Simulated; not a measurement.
# Simulated STM of Fe monolayer on V(100), started antiferromagnetic, part 2 of 2

Wanted: filled- and empty-state images of Fe monolayer on V(100), started antiferromagnetic.

Plane-wave DFT, PBE, built-in PAW (the session's first sound run).

So far, work function, upper face (eV): step 2 (relaxation) 4.13.

In doubt: warnings of the run leave room for a lower electronic state, so energies may not be the lowest and differences between runs may mislead.

## (3) Images and spectra (continued)

States from -0.4 to 0 eV. Planar mean of the window's density against height over the top atom:

```
height over the top atom (Å)  planar mean of the window's density (e/Å³)
                        1.50                                     0.00319
                        1.75                                     0.00191
                        2.00                                     0.00114
                        2.25                                      6.8e-4
                        2.50                                      4.1e-4
                        2.75                                      2.5e-4
                        3.00                                      1.5e-4
                        3.25                                      8.8e-5
                        3.50                                      5.2e-5
                        3.75                                      3.1e-5
                        4.00                                      1.8e-5
                        4.25                                      1.1e-5
                        4.50                                      6.3e-6
                        4.75                                      3.6e-6
                        5.00                                      2.1e-6
                        5.25                                      1.2e-6
                        5.50                                      7.1e-7
                        5.75                                      4.1e-7
                        6.00                                      2.4e-7
                        6.25                                      1.4e-7
                        6.50                                      7.8e-8
                        6.75                                      4.5e-8
                        7.00                                      2.6e-8
```

Projected DOS per atom over height of the atomic layer and energy from the Fermi level. Layers: V2 V2 V2 V2 V2 Fe2 from below.

Values in states/eV, 22 rows by 6 columns, each cell a mean:
```
1.13 2.34 2.85 2.58 2.16 0.62
2.00 1.41 1.13 1.58 2.65 1.52
3.25 1.57 1.07 1.00 2.84 1.81
1.11 0.56 0.38 0.48 0.74 0.81
2.08 0.67 0.61 0.75 0.93 1.16
4.37 1.23 0.92 1.28 1.13 1.58
2.07 0.93 0.90 1.92 1.18 1.95
1.76 0.97 1.33 1.37 0.92 1.85
2.10 1.50 2.05 1.59 0.98 2.63
1.97 2.15 2.29 1.50 0.98 2.79
1.80 1.76 1.50 1.50 1.79 2.43
1.48 1.46 0.90 1.15 1.07 2.40
0.74 1.00 0.75 0.96 1.61 3.95
1.69 1.78 1.47 1.12 1.29 1.59
0.93 1.25 1.39 1.24 1.23 1.72
0.35 0.73 0.78 0.89 1.24 1.72
0.35 0.59 0.69 0.96 1.17 1.08
0.30 0.31 0.38 0.53 0.53 0.44
0.20 0.22 0.24 0.28 0.30 0.24
0.11 0.21 0.16 0.16 0.24 0.15
0.09 0.17 0.14 0.15 0.21 0.13
0.09 0.16 0.12 0.13 0.19 0.12
```
Columns: height of the atomic layer (Å) from 8.5 to 15.6 (not evenly spaced); rows upwards: energy from the Fermi level (eV) from -4.97 to 2.1.

Site moment by atom:

```
atom  site moment (μB)
  V1              0.00
  V2              0.00
  V3             -0.02
  V4              0.02
  V5              0.00
  V6              0.00
  V7              0.24
  V8             -0.24
  V9              0.00
 V10              0.00
Fe11              1.06
Fe12             -1.06
```

Spin density in the ca plane at fractional y = 0.000, with atoms of V and Fe within 0.2 Å of it.

Ten even steps from '0' (0.0 e/Å³) to '9' (2.0 e/Å³), each cell a mean:
```
00000000000000001000002551000000000000000000
00000000000000000000000000000000000000000000
00000000000000000000000000000000000000000000
00000000000000000000000000000000000000000000
00000000000000000000000000000000000000000000
00000000000000000000000000000000000000000000
00000000000000000000000000000000000000000000
00000000000000000000000000000000000000000000
00000000000000000000000000000000000000000000
00000000000000000000000220000000000000000000
00000000000000001100003982000000000000000000
```
Columns run along c (16.0 Å, from fractional 0.29 to 0.94 of the cell), rows up along a (4.3 Å). Atoms in or near the plane, at fractional coordinates: V at (0.35, 0.50), V at (0.41, 0.00), V at (0.47, 0.50), V at (0.53, 0.00), V at (0.59, 0.50), Fe at (0.64, 0.00).

Band density in the ca plane at fractional y = 0.000, with atoms of V and Fe within 0.2 Å of it.

Ten steps, logarithmic in the rise over the least value, from '0' (0.00 Å⁻³) to '9' (0.22 Å⁻³), each cell a mean:
```
01111124552122368741026985210000000000000000
11111123222112356532113553210000000000000000
11122221111111233332111221100000000000000000
12345431111222222223332110000000000000000000
12467641002455211124664100000000000000000000
23478752001565211124764100000000000000000000
12356531002344221224553100000000000000000000
11233321111112222233222111000000000000000000
11112222111112244432112332100000000000000000
11111124442112367641015774210000000000000000
01111115652122368731027996310000000000000000
```
Columns run along c (16.0 Å, from fractional 0.29 to 0.94 of the cell), rows up along a (4.3 Å). Atoms in or near the plane, at fractional coordinates: V at (0.35, 0.50), V at (0.41, 0.00), V at (0.47, 0.50), V at (0.53, 0.00), V at (0.59, 0.50), Fe at (0.64, 0.00).

Band density in the ca plane at fractional y = 0.000, with atoms of V and Fe within 0.2 Å of it.

Ten steps, logarithmic in the rise over the least value, from '0' (0.0 Å⁻³) to '9' (1.2 Å⁻³), each cell a mean:
```
00001125653112367631026886210000000000000000
00011123332222345531113443210000000000000000
11112222122222223322112221100000000000000000
12244432112344322223332110000000000000000000
12467642112565311224664100000000000000000000
13578752111576211124764100000000000000000000
12356532112455322224553100000000000000000000
11223321112223222222222111000000000000000000
01111222222222234331112332100000000000000000
00011124543222356631025775210000000000000000
00000015652112368731027996310000000000000000
```
Columns run along c (16.0 Å, from fractional 0.29 to 0.94 of the cell), rows up along a (4.3 Å). Atoms in or near the plane, at fractional coordinates: V at (0.35, 0.50), V at (0.41, 0.00), V at (0.47, 0.50), V at (0.53, 0.00), V at (0.59, 0.50), Fe at (0.64, 0.00).

By hand: a state at energy E under a flat barrier decays with κ = 0.512 √(barrier in eV) Å⁻¹. For the window at +0.05 V the mean barrier is 4.10 − (+0.03) = 4.07 eV, so κ = 1.03 Å⁻¹ for states at the zone centre; the fit gives 1.19 Å⁻¹. It is larger, as for states with momentum along the surface, which decay faster.

Over the biases and setpoints the corrugation runs from 0.0014 to 0.25 Å.

## (4) A changed input

A run with a changed input: it repeats the earlier run that gave the images with kpoints.mp_grid.grid from [14, 14, 1] to [4, 4, 1]; its output block differs too.

File input.yaml:

```yaml
crystal:
  lattice:
    - [4.2709249584, 0.0, 0.0]
    - [0.0, 4.2709249584, 0.0]
    - [0.0, 0.0, 24.4256470588]
  atoms:
    - { symbol: V, position: [0.0, 0.5, 0.3479948752] }
    - { symbol: V, position: [0.5, 0.0, 0.3479948752] }
    - { symbol: V, position: [0.0, 0.0, 0.4098151413] }
    - { symbol: V, position: [0.5, 0.5, 0.4098151413] }
    - { symbol: V, position: [0.0, 0.5, 0.4690059831] }
    - { symbol: V, position: [0.5, 0.0, 0.4690059831] }
    - { symbol: V, position: [0.0, 0.0, 0.529196768] }
    - { symbol: V, position: [0.5, 0.5, 0.5291949852] }
    - { symbol: V, position: [0.0, 0.5, 0.5930190112] }
    - { symbol: V, position: [0.5, 0.0, 0.5930190112] }
    - { symbol: Fe, position: [0.0, 0.0, 0.6388722532], spin: 3.0 }
    - { symbol: Fe, position: [0.5, 0.5, 0.638871407], spin: -3.0 }
magnetization:
  spin_polarized: true
kpoints:
  mp_grid: { grid: [4, 4, 1] }
hamiltonian:
  xc: pbe
scf:
  occupations: { method: fermi_dirac, width: 0.05 }
  convergence: { dr2_threshold: 1.0e-09 }
  n_extra_bands: 25
efield:
  axis: 3
  dipole_correction: true
  ramp_position: 0.97
  ramp_width: 0.06
output:
  band_densities: [{ e_range: [-0.4, 0] }, { e_range: [0, 0.4] }]
  write_potential: true
  write_density: true
  volumetric_format: npy
```

Run with:

```
> dft run input.yaml --threads 4 --pin off --max-ram 6144MiB --backend cpu --events-out ev --progress --plain --runs-dir out
```

It took 4.8 min on 4 threads of Intel Xeon 6975P-C (Granite Rapids), shared host; peak memory 2.4 GiB.

```
                                                   quantity  this run  earlier run  difference
                             work function, upper face (eV)     4.121        4.099       0.021
                             work function, lower face (eV)     3.824        3.868      -0.044
                              dipole along the normal (e·Å)  -0.02992     -0.02336     -0.0066
                                          total moment (μB)   1.76e-4    -0.001393      0.0016
                             decay constant at -0.4 V (Å⁻¹)     1.078        1.060       0.017
               corrugation at -0.4 V, setpoint from 3 Å (Å)   0.06484      0.09716      -0.032
corrugation at -0.4 V, setpoint from 3 Å, polarised tip (Å)    0.1429       0.1608      -0.018
                             decay constant at +0.4 V (Å⁻¹)     1.016        1.019     -0.0033
               corrugation at +0.4 V, setpoint from 3 Å (Å)    0.1109       0.1305      -0.020
```

What moves beyond 0.01 in its unit (for the dipole 0.5 % and 5e-5 e·Å, for corrugations under 0.1 Å a tenth of their size): dipole along the normal (-0.00657 e·Å), work function, lower face (-0.0436 eV), corrugation at -0.4 V, setpoint from 3 Å (-0.0323 Å), work function, upper face (+0.0215 eV) and corrugation at +0.4 V, setpoint from 3 Å (-0.0196 Å), among others.

The change shows in the results, which are not taken further.

## (5) A changed input: efield.amplitude = 0.3

Another changed input: it repeats the earlier run that gave the images with efield.amplitude to 0.3; its output block differs too.

input.yaml: that of step 4 with these lines changed.

```diff
@@ -21,3 +21,3 @@
 kpoints:
-  mp_grid: { grid: [4, 4, 1] }
+  mp_grid: { grid: [14, 14, 1] }
 hamiltonian:
@@ -33,2 +33,3 @@
   ramp_width: 0.06
+  amplitude: 0.3
 output:
```

The job ended after 15 min (4 threads; peak memory 3.9 GiB; 60 min of CPU time).

Numbers from this step:

```
energy at zero smearing  : -38079.3628 eV
dipole along the normal  : 0.3113 e·Å
decay constant at -0.4 V : 1.172 Å⁻¹
decay constant at +0.4 V : 1.131 Å⁻¹
```

Tip height over the top atom over a1 and a2. Constant current at the density 1.103e-04 e/Å^3, sample bias -0.4 V.

Ten even steps from '_' (2.949 Å) to '@' (3.032 Å), each cell a mean:
```
@@@@@@@@%%%%##**++==--::..__________..::--==++**##%%%%@@@@@@
@@@@@@@@%%%%##**++====--::..........::--====++**##%%%%@@@@@@
@@@@%%%%%%####****++==----::::::::::----==++****####%%%%%%@@
%%%%##########******++======------======++******##########%%
##############********++++++++++++++++++********############
++++++************##**********************##************++++
========++++******##########################******++++======
::::----====++****####%%%%%%%%%%%%%%%%%%####****++====----::
......::--==++****##%%%%%%@@@@@@@@@@%%%%%%##****++==--::....
____....::--==++**##%%%%@@@@@@@@@@@@@@%%%%##**++==--::....__
______..::--==++**##%%%%@@@@@@@@@@@@@@%%%%##**++==--::..____
______..::--==++**##%%%%@@@@@@@@@@@@@@%%%%##**++==--::..____
......::--====++**##%%%%@@@@@@@@@@@@@@%%%%##**++====--::....
::::::----==++****####%%%%%%@@@@@@%%%%%%####****++==----::::
----======++******##########%%%%%%##########******++======--
++++++++++********##########################********++++++++
************##************++++++++++************##**********
##############******++++==============++++******############
%%%%%%%%%%####****++====----::::::----====++****####%%%%%%%%
@@@@@@%%%%%%##****++==--::..........::--==++****##%%%%%%@@@@
@@@@@@@@%%%%##**++==--::....______....::--==++**##%%%%@@@@@@
@@@@@@@@%%%%##**++==--::..__________..::--==++**##%%%%@@@@@@
```
Columns: a1 from 0 to 0.967; rows upwards: a2 from 0 to 0.967.

Tip height over the top atom over a1 and a2. Constant current at the density 1.103e-04 e/Å^3, sample bias -0.4 V, tip polarisation 0.4 along the up spin.

Ten even steps from '_' (2.95 Å) to '@' (3.09 Å), each cell a mean:
```
@@@@@@@@%%####**++==--::..__________..::--==++**####%%@@@@@@
@@@@@@%%%%##****++==--::..__________..::--==++****##%%%%@@@@
%%%%%%%%####**++====--::....______....::--====++**####%%%%%%
########****++++==----::......__......::----==++++****######
**********++++====--::::..............::::--====++++********
++++++++========----::::..............::::----========++++++
----------------::::::::..............::::::::--------------
::::::::::::::::::::::..................::::::::::::::::::::
..............................__............................
__________................__________................________
____________............______________............__________
__________................__________................________
____........................______........................__
::::::::::::::::::::......................::::::::::::::::::
----------------::::::::..............::::::::--------------
==============------::::..............::::------============
******++++++======--::::..............::::--======++++++****
########****++++==----::......__......::----==++++****######
%%%%%%######**++====--::....______....::--====++**######%%%%
@@@@@@%%%%##****++==--::..__________..::--==++****##%%%%@@@@
@@@@@@@@%%####**++==--::..__________..::--==++**####%%@@@@@@
@@@@@@@@%%%%##**++==--::..__________..::--==++**##%%%%@@@@@@
```
Columns: a1 from 0 to 0.967; rows upwards: a2 from 0 to 0.967.

Tip height over the top atom over a1 and a2. Constant current at the density 4.257e-04 e/Å^3, sample bias +0.4 V.

Values in Å, 12 rows by 16 columns, each cell a mean:
```
3.06 3.05 3.04 3.02 2.99 2.97 2.95 2.94 2.94 2.95 2.96 2.98 3.00 3.03 3.04 3.05
3.04 3.03 3.02 3.01 2.99 2.98 2.97 2.96 2.96 2.96 2.97 2.98 3.00 3.02 3.03 3.04
3.01 3.01 3.00 3.00 2.99 2.99 2.99 2.99 2.99 2.99 2.99 2.99 3.00 3.00 3.00 3.01
2.98 2.98 2.98 2.99 3.00 3.01 3.01 3.02 3.02 3.02 3.01 3.00 2.99 2.99 2.98 2.98
2.95 2.96 2.97 2.98 3.00 3.02 3.04 3.04 3.05 3.04 3.03 3.01 2.99 2.98 2.96 2.95
2.94 2.94 2.96 2.98 3.00 3.03 3.05 3.06 3.06 3.05 3.04 3.02 2.99 2.97 2.95 2.94
2.94 2.95 2.96 2.98 3.00 3.03 3.04 3.05 3.06 3.05 3.03 3.02 2.99 2.97 2.95 2.94
2.96 2.96 2.97 2.98 3.00 3.02 3.03 3.04 3.04 3.03 3.02 3.01 2.99 2.98 2.97 2.96
2.99 2.99 2.99 2.99 3.00 3.00 3.00 3.01 3.01 3.01 3.00 3.00 2.99 2.99 2.99 2.99
3.02 3.02 3.01 3.00 2.99 2.99 2.98 2.98 2.98 2.98 2.98 2.99 3.00 3.01 3.01 3.02
3.05 3.04 3.03 3.01 2.99 2.98 2.96 2.95 2.95 2.96 2.97 2.98 3.00 3.02 3.04 3.04
3.06 3.05 3.04 3.02 2.99 2.97 2.95 2.94 2.94 2.94 2.96 2.98 3.00 3.03 3.05 3.06
```
Columns: a1 from 0 to 0.967; rows upwards: a2 from 0 to 0.967.

Tip height over the top atom over a1 and a2. Constant current at the density 4.257e-04 e/Å^3, sample bias +0.4 V, tip polarisation 0.4 along the up spin.

Values in Å, 12 rows by 16 columns, each cell a mean:
```
3.12 3.11 3.09 3.06 3.03 2.99 2.96 2.94 2.94 2.95 2.97 3.01 3.04 3.07 3.10 3.11
3.09 3.08 3.07 3.04 3.01 2.99 2.96 2.95 2.94 2.95 2.97 3.00 3.03 3.05 3.08 3.09
3.05 3.04 3.03 3.01 3.00 2.98 2.96 2.96 2.95 2.96 2.97 2.99 3.00 3.02 3.04 3.05
3.00 3.00 2.99 2.99 2.98 2.97 2.97 2.97 2.97 2.97 2.97 2.98 2.98 2.99 3.00 3.00
2.96 2.96 2.96 2.96 2.97 2.97 2.98 2.98 2.98 2.98 2.97 2.97 2.96 2.96 2.96 2.96
2.94 2.94 2.94 2.95 2.96 2.97 2.98 2.98 2.99 2.98 2.98 2.97 2.96 2.95 2.94 2.94
2.94 2.95 2.95 2.96 2.96 2.97 2.98 2.98 2.98 2.98 2.97 2.97 2.96 2.95 2.95 2.95
2.98 2.97 2.97 2.97 2.97 2.97 2.97 2.97 2.98 2.97 2.97 2.97 2.97 2.97 2.97 2.97
3.02 3.02 3.01 3.00 2.99 2.98 2.97 2.96 2.96 2.96 2.97 2.98 2.99 3.00 3.01 3.02
3.07 3.06 3.05 3.03 3.00 2.98 2.96 2.95 2.95 2.96 2.97 2.99 3.01 3.04 3.05 3.06
3.10 3.10 3.08 3.05 3.02 2.99 2.96 2.94 2.94 2.95 2.97 3.00 3.03 3.06 3.09 3.10
3.12 3.11 3.09 3.06 3.03 2.99 2.96 2.94 2.94 2.95 2.97 3.01 3.04 3.08 3.10 3.12
```
Columns: a1 from 0 to 0.967; rows upwards: a2 from 0 to 0.967.

```
                                                   quantity  this run  earlier run  difference
                              dipole along the normal (e·Å)    0.3113     -0.02336        0.33
                                          total moment (μB)  -1.11e-5    -0.001393      0.0014
                             decay constant at -0.4 V (Å⁻¹)     1.172        1.060        0.11
               corrugation at -0.4 V, setpoint from 3 Å (Å)   0.08356      0.09716      -0.014
corrugation at -0.4 V, setpoint from 3 Å, polarised tip (Å)    0.1419       0.1608      -0.019
                             decay constant at +0.4 V (Å⁻¹)     1.131        1.019        0.11
               corrugation at +0.4 V, setpoint from 3 Å (Å)    0.1257       0.1305     -0.0047
```

The applied field differs between the two, so the dipoles differ in any case.

Besides the dipole, what moves beyond 0.01 in its unit (for the dipole 0.5 % and 5e-5 e·Å, for corrugations under 0.1 Å a tenth of their size): decay constant at +0.4 V (+0.112 Å⁻¹), decay constant at -0.4 V (+0.111 Å⁻¹), corrugation at -0.4 V, setpoint from 3 Å, polarised tip (-0.0189 Å) and corrugation at -0.4 V, setpoint from 3 Å (-0.0136 Å).

## (6) What came out

| Property | Result |
| --- | --- |
| work function | 4.10 eV |
| filled states, sample bias -0.05 V, setpoint the mean density at 3 Å | corrugation 0.12 Å, highest over Fe |
| filled states, sample bias -0.05 V, setpoint the mean density at 5 Å | corrugation 0.016 Å, highest over Fe |
| filled states, sample bias -0.4 V, setpoint the mean density at 3 Å | corrugation 0.097 Å, highest over Fe |
| filled states, sample bias -0.4 V, setpoint the mean density at 5 Å | corrugation 0.0098 Å, too flat to name a site |
| filled states, sample bias -1.2 V, setpoint the mean density at 3 Å | corrugation 0.045 Å, highest over Fe |
| filled states, sample bias -1.2 V, setpoint the mean density at 5 Å | corrugation 0.0014 Å, too flat to name a site |
| empty states, sample bias +0.05 V, setpoint the mean density at 3 Å | corrugation 0.25 Å, highest over V |
| empty states, sample bias +0.05 V, setpoint the mean density at 5 Å | corrugation 0.094 Å, highest over V |
| empty states, sample bias +0.4 V, setpoint the mean density at 3 Å | corrugation 0.13 Å, highest over Fe |
| empty states, sample bias +0.4 V, setpoint the mean density at 5 Å | corrugation 0.016 Å, highest over Fe |
| empty states, sample bias +1.2 V, setpoint the mean density at 3 Å | corrugation 0.17 Å, highest over Fe |
| empty states, sample bias +1.2 V, setpoint the mean density at 5 Å | corrugation 0.028 Å, highest over Fe |

The bright spots lie over Fe in the filled states and over V or, by bias and height, over Fe in the empty states, with corrugations from 0.0014 to 0.25 Å. Between 3 and 5 Å the density falls as exp(−2κz) with κ from 1.02 to 1.19 Å⁻¹, so the current drops by a factor of 7.7 to 11 per ångström. A spin-polarised tip changes the corrugation; over all biases run the largest change is from 0.25 to 0.34 Å. Atoms of opposite moment, alike to a plain tip, then look different. Windows of 0.1 eV or less hold few states of the mesh, so their images are sensitive to sampling. The Tersoff-Hamann model takes an s-wave tip and leaves out forces between tip and sample. The in-plane cell was held at the value typed in, not relaxed. The program found another magnetic order that lies lower in at least one run, so the order shown is not the ground state. The program flags that a lower electronic or magnetic state may exist in some of these runs, so differences between them are in doubt.

[Logs are printed without paths, hosts, clocks, repeated set-up lines and the standing remarks that a program may print on its own settings, such as how far it seeks lower states.]

[Hosts, paths, dates, database ids (printed as entryN), source tags and the programs' standing remarks are cut or masked in the printed files.]
